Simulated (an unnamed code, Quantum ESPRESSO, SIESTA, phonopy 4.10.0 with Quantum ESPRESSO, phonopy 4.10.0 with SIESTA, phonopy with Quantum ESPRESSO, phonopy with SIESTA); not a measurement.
# NaBe3 (Fm-3m): what a setting does to phonons from forces

Aim: how the phonons of NaBe3 (Fm-3m) from displaced cells move with one setting.

Method: DFT PBEsol, plane waves, GBRV ultrasoft pseudopotentials (first level), in Quantum ESPRESSO 7.5.

Report form: the programs' logs are mostly left out.

The structure was built from a prototype and need not be the compound's stable phase.

## (1) The starting structure

Symmetry: Fm-3m, No. 225, cubic system. Conventional cell: a = 6.164 Å, b = 6.164 Å, c = 6.164 Å, α = 90.00°, β = 90.00°, γ = 90.00°. Na has 8 Be at 2.67 Å nearest. Nearest to Be lie 8 Be at 2.67 Å. Nearest to Be lie 4 Be at 2.67 Å and 4 Na at 2.67 Å. Farther neighbours are not listed.

## (2) A probe with smearing

A cheap run with smearing and empty bands tells whether the crystal has a gap, which sets the smearing width and the k meshes later on.

This step: DFT PBEsol, scalar-relativistic, plane waves, PAW; PAW set soft_1 (unnamed code).

Input file input.yaml:

```yaml
crystal:
  lattice:
    - [-3.08217309, 0.0, 3.08217309]
    - [0.0, 3.08217309, 3.08217309]
    - [-3.08217309, 3.08217309, 0.0]
  atoms:
    - { symbol: Na, position: [0.0, 0.0, 0.0] }
    - { symbol: Be, position: [0.5, 0.5, 0.5] }
    - { symbol: Be, position: [0.75, 0.75, 0.75] }
    - { symbol: Be, position: [0.25, 0.25, 0.25] }
kpoints:
  mp_grid: { grid: [6, 6, 6] }
hamiltonian:
  xc: pbesol
  pseudopotentials: { kind: paw, paw: { folder: soft_1 }, xc_functional: pbe }
scf:
  occupations: { method: gaussian, width: 0.1 }
output:
  forces: true
  stress: true
  eigenvalues: true
```

Launch:

```sh
$ dft run input.yaml --threads 2 --pin off --max-ram 5120MiB --backend cpu --events-out ev --progress --plain --runs-dir out
```

Run time: 0.58 s. Hardware: 2 threads of Arm Neoverse V1, shared host; peak memory 0.27 GiB.

Worked out from the results:

```yaml
pressure: -9.762 GPa
volume_per_atom: 14.64 Å³
gap_on_the_k_mesh: 0 eV
```

No gap opens on this mesh, so smearing is kept; the start stands at -9.8 GPa.

## (3) The level's own cell, Quantum ESPRESSO PBEsol

A level has its own equilibrium cell, which is sought here; levels that aren't relaxed below take the first one's cell. Plane waves with GBRV ultrasoft potentials: the basis doesn't move with the atoms and converges with the cutoff.

This step: DFT PBEsol, plane waves, GBRV ultrasoft pseudopotentials (Quantum ESPRESSO 7.5).

Input file relax.py:

```python
import os
import numpy as np
from ase.io import read, write
from ase.calculators.espresso import Espresso, EspressoProfile
from ase.constraints import FixSymmetry
from ase.optimize import BFGS
from ase.filters import FrechetCellFilter

def calculator(label):
    return Espresso(profile=EspressoProfile(command='mpirun -n 2 pw.x -nk 2', pseudo_dir=os.path.abspath('pseudo')), directory=label,
                    pseudopotentials={'Na': 'Na.upf', 'Be': 'Be.upf'}, kpts=(12, 12, 12),
                    input_data=dict(ecutwfc=61.0, ecutrho=366.0, occupations='smearing', smearing='fd', degauss=0.00735, conv_thr=1e-10,
                                    mixing_beta=0.7, electron_maxstep=200, tprnfor=True, tstress=True))

atoms = read('POSCAR')
atoms.set_constraint(FixSymmetry(atoms, symprec=1e-3))
atoms.calc = calculator('relax')
opt = BFGS(FrechetCellFilter(atoms), trajectory='relax.traj')
if not opt.run(fmax=0.002, steps=80):
    raise RuntimeError('relaxation not converged')
print('cell', atoms.cell.cellpar().round(4), 'volume per atom', round(atoms.get_volume() / len(atoms), 4))
```

Input file POSCAR:

```
Na Be
 1.0000000000000000
    -3.0821730899999999    0.0000000000000000    3.0821730899999999
     0.0000000000000000    3.0821730899999999    3.0821730899999999
    -3.0821730899999999    3.0821730899999999    0.0000000000000000
 Na  Be 
   1   3
Direct
 -0.0000000000000000  0.0000000000000000 -0.0000000000000000
  0.5000000000000000  0.5000000000000000  0.5000000000000000
  0.7500000000000000  0.7500000000000000  0.7500000000000000
  0.2500000000000000  0.2500000000000000  0.2500000000000000
```

Launch:

```sh
$ python relax.py
```

The steps of the relaxation:

```csv
step,energy less that of the first step (eV),volume (Å³)
1,0.0000,58.56
2,-0.0325,58.01
3,-0.3740,49.93
4,-0.4024,46.66
5,-0.4038,47.24
6,-0.4038,47.21
```

```csv
"conventional cell, symmetrised",before,after,change
a (Å),6.164,5.737,-6.9 %
b (Å),6.164,5.737,-6.9 %
c (Å),6.164,5.737,-6.9 %
volume (Å³/atom),14.64,11.80,-19.4 %
```

The relaxed structure:

```
Na Be
1.0
    -2.86868    0.00000    2.86868
     0.00000    2.86868    2.86868
    -2.86868    2.86868    0.00000
Na Be
1 3
Direct
  0.00000 0.00000 0.00000
  0.50000 0.50000 0.50000
  0.75000 0.75000 0.75000
  0.25000 0.25000 0.25000
```

Numbers from this step:

* volume per atom: 11.80 Å³

The cutoff is raised for this step, since the stress converges more slowly than the forces and a low one would shrink the cell.

## (4) Forces on displaced atoms, Quantum ESPRESSO PBEsol (own cell)

At the zone centre all cells move alike, so single atoms of the unit cell are moved, by 0.02 Å along the few directions that symmetry leaves unlike. A plane-wave run of another program serves as the yardstick of the series.

Input file forces.py:

```python
import os
import numpy as np
from ase.io import read, write
from ase.calculators.espresso import Espresso, EspressoProfile
from glob import glob

def calculator(label):
    return Espresso(profile=EspressoProfile(command='mpirun -n 2 pw.x -nk 2', pseudo_dir=os.path.abspath('pseudo')), directory=label,
                    pseudopotentials={'Na': 'Na.upf', 'Be': 'Be.upf'}, kpts=(12, 12, 12),
                    input_data=dict(ecutwfc=45.0, ecutrho=270.0, occupations='smearing', smearing='fd', degauss=0.00735, conv_thr=1e-10,
                                    mixing_beta=0.7, electron_maxstep=200, tprnfor=True, tstress=False))

forces = []
for name in sorted(glob('POSCAR-*')):
    atoms = read(name, format='vasp')
    atoms.calc = calculator(name.replace('POSCAR', 'disp'))
    forces.append(atoms.get_forces())
    print(name, 'energy', round(atoms.get_potential_energy(), 6), 'eV  largest force', round(float(abs(forces[-1]).max()), 5), 'eV/A', flush=True)
np.save('forces.npy', np.array(forces))
```

Input file POSCAR:

```
Na Be
 1.0000000000000000
    -2.8686786000000004    0.0000000000000000    2.8686786000000004
     0.0000000000000000    2.8686786000000004    2.8686786000000000
    -2.8686786000000004    2.8686786000000004    0.0000000000000000
 Na  Be 
   1   3
Direct
 -0.0000000000000000  0.0000000000000000 -0.0000000000000000
  0.4999999999999999  0.4999999999999999  0.5000000000000001
  0.7500000000000000  0.7500000000000000  0.7500000000000000
  0.2500000000000000  0.2500000000000000  0.2500000000000001
```

Input file displace.py:

```python
import phonopy
from phonopy.interface.calculator import read_crystal_structure, write_supercells_with_displacements

cell, info = read_crystal_structure('POSCAR', interface_mode='vasp')
ph = phonopy.Phonopy(cell, supercell_matrix=[1, 1, 1], primitive_matrix='P')
ph.generate_displacements(distance=0.02)
write_supercells_with_displacements('vasp', ph.supercell, ph.supercells_with_displacements)
ph.save('phonopy_disp.yaml')
print(len(ph.supercells_with_displacements), 'displaced supercells of', len(ph.supercell), 'atoms')
```

Launch:

```sh
$ python displace.py
$ python forces.py
```

The largest force components lie between 0.042 and 0.10 eV/Å. The forces are taken at 45 Ry, well under the cutoff of the relaxation, so they carry a larger basis error.

## (5) From forces to phonons, Quantum ESPRESSO PBEsol (own cell)

Forces over shifts give the constants, symmetry fills in the rest, and the drift of the forces is removed so that the acoustic modes vanish at Γ.

Input file phonons.py:

```python
import numpy as np
import phonopy

ph = phonopy.load('phonopy_disp.yaml', produce_fc=False, is_nac=False)
f = np.load('forces.npy')
ph.forces = f - f.mean(axis=1, keepdims=True)
ph.produce_force_constants()
ph.symmetrize_force_constants()
ph.run_qpoints([[0, 0, 0]])
print('THz', np.round(ph.qpoints.frequencies[0], 3))
ph.set_irreps([0, 0, 0], degeneracy_tolerance=0.05)
ph.show_irreps()
```

Launch:

```sh
$ python phonons.py
```

Worked out from the results:

| Item | Value |
| --- | --- |
| highest optical zone-centre mode (no LO-TO term) | 434.0 cm⁻¹ |
| lowest optical zone-centre mode | 191.0 cm⁻¹ |

No LO-TO term; unit eigenvectors of the mass-weighted matrix. The modes at Γ (shares of kinetic energy by element, %):

```csv
mode,frequency (cm⁻¹),symmetry,Na %,Be %
1,0.0,T1u,46,54
2,0.0,T1u,46,54
3,0.0,T1u,46,54
4,191.0,T2g,0,100
5,191.0,T2g,0,100
6,191.0,T2g,0,100
7,347.8,T1u,21,79
8,347.8,T1u,21,79
9,347.8,T1u,21,79
10,434.0,T1u,33,67
11,434.0,T1u,33,67
12,434.0,T1u,33,67
```

Displacements in mode 4 (191.0 cm⁻¹), the largest set to 1:
```
Na1  0.00  0.00  0.00
Be2  0.00  0.00  0.00
Be3  0.00  0.00  1.00
Be4  0.00  0.00 -1.00
```

Displacements in mode 10 (434.0 cm⁻¹), the largest set to 1:
```
Na1  0.64  0.00  0.00
Be2  0.37  0.00  0.00
Be3 -1.00  0.00  0.00
Be4 -1.00  0.00  0.00
```

The lowest optical mode at Γ lies at 191 cm⁻¹.

## (6) Displaced cells, shift 0.02 Å

A small shift can drown in the noise of the forces and a large one picks up anharmonic terms, so the shift is scanned. Strictly confined atomic orbitals (DZP) keep the basis small; forces then carry an error of the basis and a ripple from the real-space grid.

This step: DFT PBEsol, numerical atomic orbitals (DZP), PseudoDojo norm-conserving pseudopotentials converted to PSML (SIESTA 5.4.2).

Input file forces.py:

```python
import os
import numpy as np
from ase.io import read, write
from ase.units import Rydberg
from ase.calculators.siesta import Siesta
from ase.calculators.siesta.parameters import Species
from glob import glob

def calculator(label):
    return Siesta(label='siesta', directory=label, command='mpirun -n 2 siesta < PREFIX.fdf > PREFIX.out', xc='PBEsol', basis_set='DZP',
                  energy_shift=0.02 * Rydberg, mesh_cutoff=800 * Rydberg, spin='non-polarized', pseudo_path=os.path.abspath('pseudo'), symlink_pseudos=True,
                  species=[Species(symbol=e, basis_set='DZP', pseudopotential=e + '.psml') for e in ['Na', 'Be']],
                  fdf_arguments={'kgrid.MonkhorstPack': ['12 0 0 0.0', '0 12 0 0.0', '0 0 12 0.0'], 'SCF.DM.Tolerance': 1e-6, 'MaxSCFIterations': 200, 'SCF.MustConverge': True,
                                 'ElectronicTemperature': '0.1 eV', 'SCF.Mixer.Weight': 0.2, 'SCF.Mixer.History': 8, 'Diag.ParallelOverK': True, 'PAO.Polarization.NonPerturbative': True,
                                 'Grid.CellSampling': ['0.5 0.5 0.0', '0.5 0.0 0.5', '0.0 0.5 0.5']})

forces = []
for name in sorted(glob('POSCAR-*')):
    atoms = read(name, format='vasp')
    atoms.calc = calculator(name.replace('POSCAR', 'disp'))
    forces.append(atoms.get_forces())
    print(name, 'energy', round(atoms.get_potential_energy(), 6), 'eV  largest force', round(float(abs(forces[-1]).max()), 5), 'eV/A', flush=True)
np.save('forces.npy', np.array(forces))
```

POSCAR is that of step 4.

displace.py is that of step 4.

Launch:

```sh
$ python displace.py
$ python forces.py
```

The largest force components lie between 0.046 and 0.12 eV/Å.

## (7) From forces to phonons, shift 0.02 Å

phonons.py is that of step 5.

Launch:

```sh
$ python phonons.py
```

The highest optical mode goes from 434 cm⁻¹ in the first run to 456 cm⁻¹ in the same cell.

## (8) The two compared: Quantum ESPRESSO PBEsol GBRV ultrasoft 45 (own cell) and SIESTA PBEsol DZP, shift 0.02 A

Both runs label their modes, so like is set beside like.

Worked out from the results:

```yaml
root_mean_square_difference: 31.47 cm⁻¹
largest_difference: 41.46 cm⁻¹
```

Optical modes, paired by symmetry label. Frequencies side by side, by row:

```csv
q (reciprocal lattice),mode,Quantum ESPRESSO PBEsol GBRV ultrasoft 45 (own cell) (cm⁻¹),"SIESTA PBEsol DZP, shift 0.02 A (cm⁻¹)"
0 0 0,4,191,149.6
0 0 0,5,191,149.6
0 0 0,6,191,149.6
0 0 0,7,347.8,375.5
0 0 0,8,347.8,375.5
0 0 0,9,347.8,375.5
0 0 0,10,434,455.9
0 0 0,11,434,455.9
0 0 0,12,434,455.9
```

The largest difference on the solved modes is 41.5 cm⁻¹, 9.6 % of the first level's highest frequency, on a mode that goes from 191 to 150 cm⁻¹.

## (9) Displaced cells, shift 0.001 Å

forces.py is that of step 6.

POSCAR is that of step 6.

Edit displace.py of step 6 so:

```diff
@@ -5,3 +5,3 @@
 ph = phonopy.Phonopy(cell, supercell_matrix=[1, 1, 1], primitive_matrix='P')
-ph.generate_displacements(distance=0.02)
+ph.generate_displacements(distance=0.001)
 write_supercells_with_displacements('vasp', ph.supercell, ph.supercells_with_displacements)
```

Launch:

```sh
$ python displace.py
$ python forces.py
```

The largest force components lie between 0.0023 and 0.0063 eV/Å; forces this small want a tight SCF. The forces don't sum to zero: up to 5.8e-4 eV/Å is left over, a ripple of the grid that the frequencies inherit.

## (10) Force constants by phonopy, shift 0.001 Å

phonons.py is that of step 7.

Launch:

```sh
$ python phonons.py
```

The highest optical mode goes from 434 cm⁻¹ in the first run to 472 cm⁻¹ in the same cell.

## (11) Side by side: Quantum ESPRESSO PBEsol GBRV ultrasoft 45 (own cell) and SIESTA PBEsol DZP, shift 0.001 A

Worked out from the results:

* root-mean-square difference: 36.14 cm⁻¹
* largest difference: 48.75 cm⁻¹

Optical modes, paired by symmetry label. Frequencies side by side, by row:

```csv
q (reciprocal lattice),mode,Quantum ESPRESSO PBEsol GBRV ultrasoft 45 (own cell) (cm⁻¹),"SIESTA PBEsol DZP, shift 0.001 A (cm⁻¹)"
0 0 0,4,191,201
0 0 0,5,191,201
0 0 0,6,191,201
0 0 0,7,347.8,396.5
0 0 0,8,347.8,396.5
0 0 0,9,347.8,396.5
0 0 0,10,434,471.9
0 0 0,11,434,471.9
0 0 0,12,434,471.9
```

The largest difference on the solved modes is 48.8 cm⁻¹, 11 % of the first level's highest frequency, on a mode that goes from 348 to 396 cm⁻¹.

## (12) Displaced cells, shift 0.005 Å

forces.py is that of step 9.

POSCAR is that of step 9.

Edit displace.py of step 9 so:

```diff
@@ -5,3 +5,3 @@
 ph = phonopy.Phonopy(cell, supercell_matrix=[1, 1, 1], primitive_matrix='P')
-ph.generate_displacements(distance=0.001)
+ph.generate_displacements(distance=0.005)
 write_supercells_with_displacements('vasp', ph.supercell, ph.supercells_with_displacements)
```

Launch:

```sh
$ python displace.py
$ python forces.py
```

The largest force components lie between 0.011 and 0.030 eV/Å.

## (13) From forces to phonons, shift 0.005 Å

phonons.py is that of step 10.

Launch:

```sh
$ python phonons.py
```

The highest optical mode goes from 434 cm⁻¹ in the first run to 459 cm⁻¹ in the same cell.

## (14) The two compared: Quantum ESPRESSO PBEsol GBRV ultrasoft 45 (own cell) and SIESTA PBEsol DZP, shift 0.005 A

Numbers from this step:

```
root-mean-square difference : 29.05 cm⁻¹
largest difference          : 31.15 cm⁻¹
```

Optical modes, paired by symmetry label. Frequencies side by side, by row:

```csv
q (reciprocal lattice),mode,Quantum ESPRESSO PBEsol GBRV ultrasoft 45 (own cell) (cm⁻¹),"SIESTA PBEsol DZP, shift 0.005 A (cm⁻¹)"
0 0 0,4,191,160.3
0 0 0,5,191,160.3
0 0 0,6,191,160.3
0 0 0,7,347.8,378.9
0 0 0,8,347.8,378.9
0 0 0,9,347.8,378.9
0 0 0,10,434,458.8
0 0 0,11,434,458.8
0 0 0,12,434,458.8
```

The largest difference on the solved modes is 31.1 cm⁻¹, 7.2 % of the first level's highest frequency, on a mode that goes from 348 to 379 cm⁻¹.

## (15) Forces on displaced atoms, shift 0.05 Å

forces.py is that of step 12.

POSCAR is that of step 12.

Edit displace.py of step 12 so:

```diff
@@ -5,3 +5,3 @@
 ph = phonopy.Phonopy(cell, supercell_matrix=[1, 1, 1], primitive_matrix='P')
-ph.generate_displacements(distance=0.005)
+ph.generate_displacements(distance=0.05)
 write_supercells_with_displacements('vasp', ph.supercell, ph.supercells_with_displacements)
```

Launch:

```sh
$ python displace.py
$ python forces.py
```

The largest force components lie between 0.11 and 0.29 eV/Å.

## (16) From forces to phonons, shift 0.05 Å

phonons.py is that of step 13.

Launch:

```sh
$ python phonons.py
```

The highest optical mode goes from 434 cm⁻¹ in the first run to 454 cm⁻¹ in the same cell.

## (17) The two compared: Quantum ESPRESSO PBEsol GBRV ultrasoft 45 (own cell) and SIESTA PBEsol DZP, shift 0.05 A

Worked out from the results:

* root-mean-square difference: 29.72 cm⁻¹
* largest difference: 39.05 cm⁻¹

Optical modes, paired by symmetry label. Frequencies side by side, by row:

```csv
q (reciprocal lattice),mode,Quantum ESPRESSO PBEsol GBRV ultrasoft 45 (own cell) (cm⁻¹),"SIESTA PBEsol DZP, shift 0.05 A (cm⁻¹)"
0 0 0,4,191,152
0 0 0,5,191,152
0 0 0,6,191,152
0 0 0,7,347.8,374.5
0 0 0,8,347.8,374.5
0 0 0,9,347.8,374.5
0 0 0,10,434,454.2
0 0 0,11,434,454.2
0 0 0,12,434,454.2
```

The largest difference on the solved modes is 39.0 cm⁻¹, 9.0 % of the first level's highest frequency, on a mode that goes from 191 to 152 cm⁻¹.

## (18) Displaced cells, shift 0.1 Å

forces.py is that of step 15.

POSCAR is that of step 15.

Edit displace.py of step 15 so:

```diff
@@ -5,3 +5,3 @@
 ph = phonopy.Phonopy(cell, supercell_matrix=[1, 1, 1], primitive_matrix='P')
-ph.generate_displacements(distance=0.05)
+ph.generate_displacements(distance=0.1)
 write_supercells_with_displacements('vasp', ph.supercell, ph.supercells_with_displacements)
```

Launch:

```sh
$ python displace.py
$ python forces.py
```

The largest force components lie between 0.23 and 0.58 eV/Å.

## (19) Force constants by phonopy, shift 0.1 Å

phonons.py is that of step 16.

Launch:

```sh
$ python phonons.py
```

The highest optical mode goes from 434 cm⁻¹ in the first run to 456 cm⁻¹ in the same cell.

## (20) The two compared: Quantum ESPRESSO PBEsol GBRV ultrasoft 45 (own cell) and SIESTA PBEsol DZP, shift 0.1 A

Numbers from this step:

- root-mean-square difference: 28.96 cm⁻¹
- largest difference: 35.27 cm⁻¹

Optical modes, paired by symmetry label. Frequencies side by side, by row:

```csv
q (reciprocal lattice),mode,Quantum ESPRESSO PBEsol GBRV ultrasoft 45 (own cell) (cm⁻¹),"SIESTA PBEsol DZP, shift 0.1 A (cm⁻¹)"
0 0 0,4,191,155.8
0 0 0,5,191,155.8
0 0 0,6,191,155.8
0 0 0,7,347.8,376
0 0 0,8,347.8,376
0 0 0,9,347.8,376
0 0 0,10,434,455.7
0 0 0,11,434,455.7
0 0 0,12,434,455.7
```

The largest difference on the solved modes is 35.3 cm⁻¹, 8.1 % of the first level's highest frequency, on a mode that goes from 191 to 156 cm⁻¹.

[end of part 1 of 2]

[Host names and launcher messages were left out of these logs when they were recorded.]

[Logs are printed without paths, hosts, clocks, repeated set-up lines and the standing remarks that a program may print on its own settings, such as how far it seeks lower states.]

[Hosts, paths, dates, database ids (printed as entryN), source tags and the programs' standing remarks are cut or masked in the printed files.]
